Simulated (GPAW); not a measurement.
Records of electronic-structure calculations.

## CO/Ir(100): simulated STM images

The cell holds 6 atoms: 4 Ir, 1 C and 1 O. Its edges and angles: a = 2.715 Å, b = 2.715 Å, c = 23.931 Å, α = 90.0°, β = 90.0°, γ = 90.0°. Vacuum lies along c.

```
Ir C O
1.0
     2.71529    0.00000    0.00000
     0.00000    2.71529    0.00000
     0.00000    0.00000   23.93119
Ir C O
4 1 1
Direct
  0.50000 0.50000 0.33429
  0.00000 0.00000 0.41452
  0.50000 0.50000 0.49434
  0.00000 0.00000 0.57918
  0.50000 0.50000 0.63071
  0.50000 0.50000 0.68023
```

- method: GPAW, PAW setups; slab in vacuum (and 1 further level or step)
- program: GPAW 26.7.0
- settings of one run: mode pw, cutoff 500 eV, PBE, k mesh (12, 12), fermi-dirac smearing, smearing width 0.1 eV, nbands 160, dipole on, probe 5.8 Å, height 3.5 Å, STM (-1, 1) V
- cost: 3 runs, 55 min in all on 1 thread of Arm Neoverse V2, shared host (the runs of this entry)
- notes: This run has no spin polarisation, although Ir can carry a moment. The images are of Tersoff-Hamann type: an s-wave tip, no tip-sample forces, heights closer than in a microscope. The in-plane lattice was kept as typed, which isn’t the functional’s own and leaves some strain; spin-orbit coupling and temperature are left out.
- work function, upper and lower face: 7.461 and 5.466 eV
- dipole along the normal: -0.0818 e Å
- corrugation at -1 V: 0.731 Å as printed, 0.52 Å or less without short-wave noise
- corrugation at 1 V: 0.232 Å

At -1 V GPAW's map carries short-wave noise, which can't be real at this height: without waves under 1.5 Å it spans 0.52 Å against 0.73 Å printed. The reading below uses the filtered value, which may still be too high. The corrugation at constant current is largest at -1 V, where the tip height varies by 0.52 Å over the cell. Negative sample bias images filled states, positive bias empty ones.

[Logs are printed without paths, hosts, clocks, repeated set-up lines and the standing remarks that a program may print on its own settings, such as how far it seeks lower states.]

[Hosts, paths, dates, database ids (printed as entryN), source tags and the programs' standing remarks are cut or masked in the printed files.]
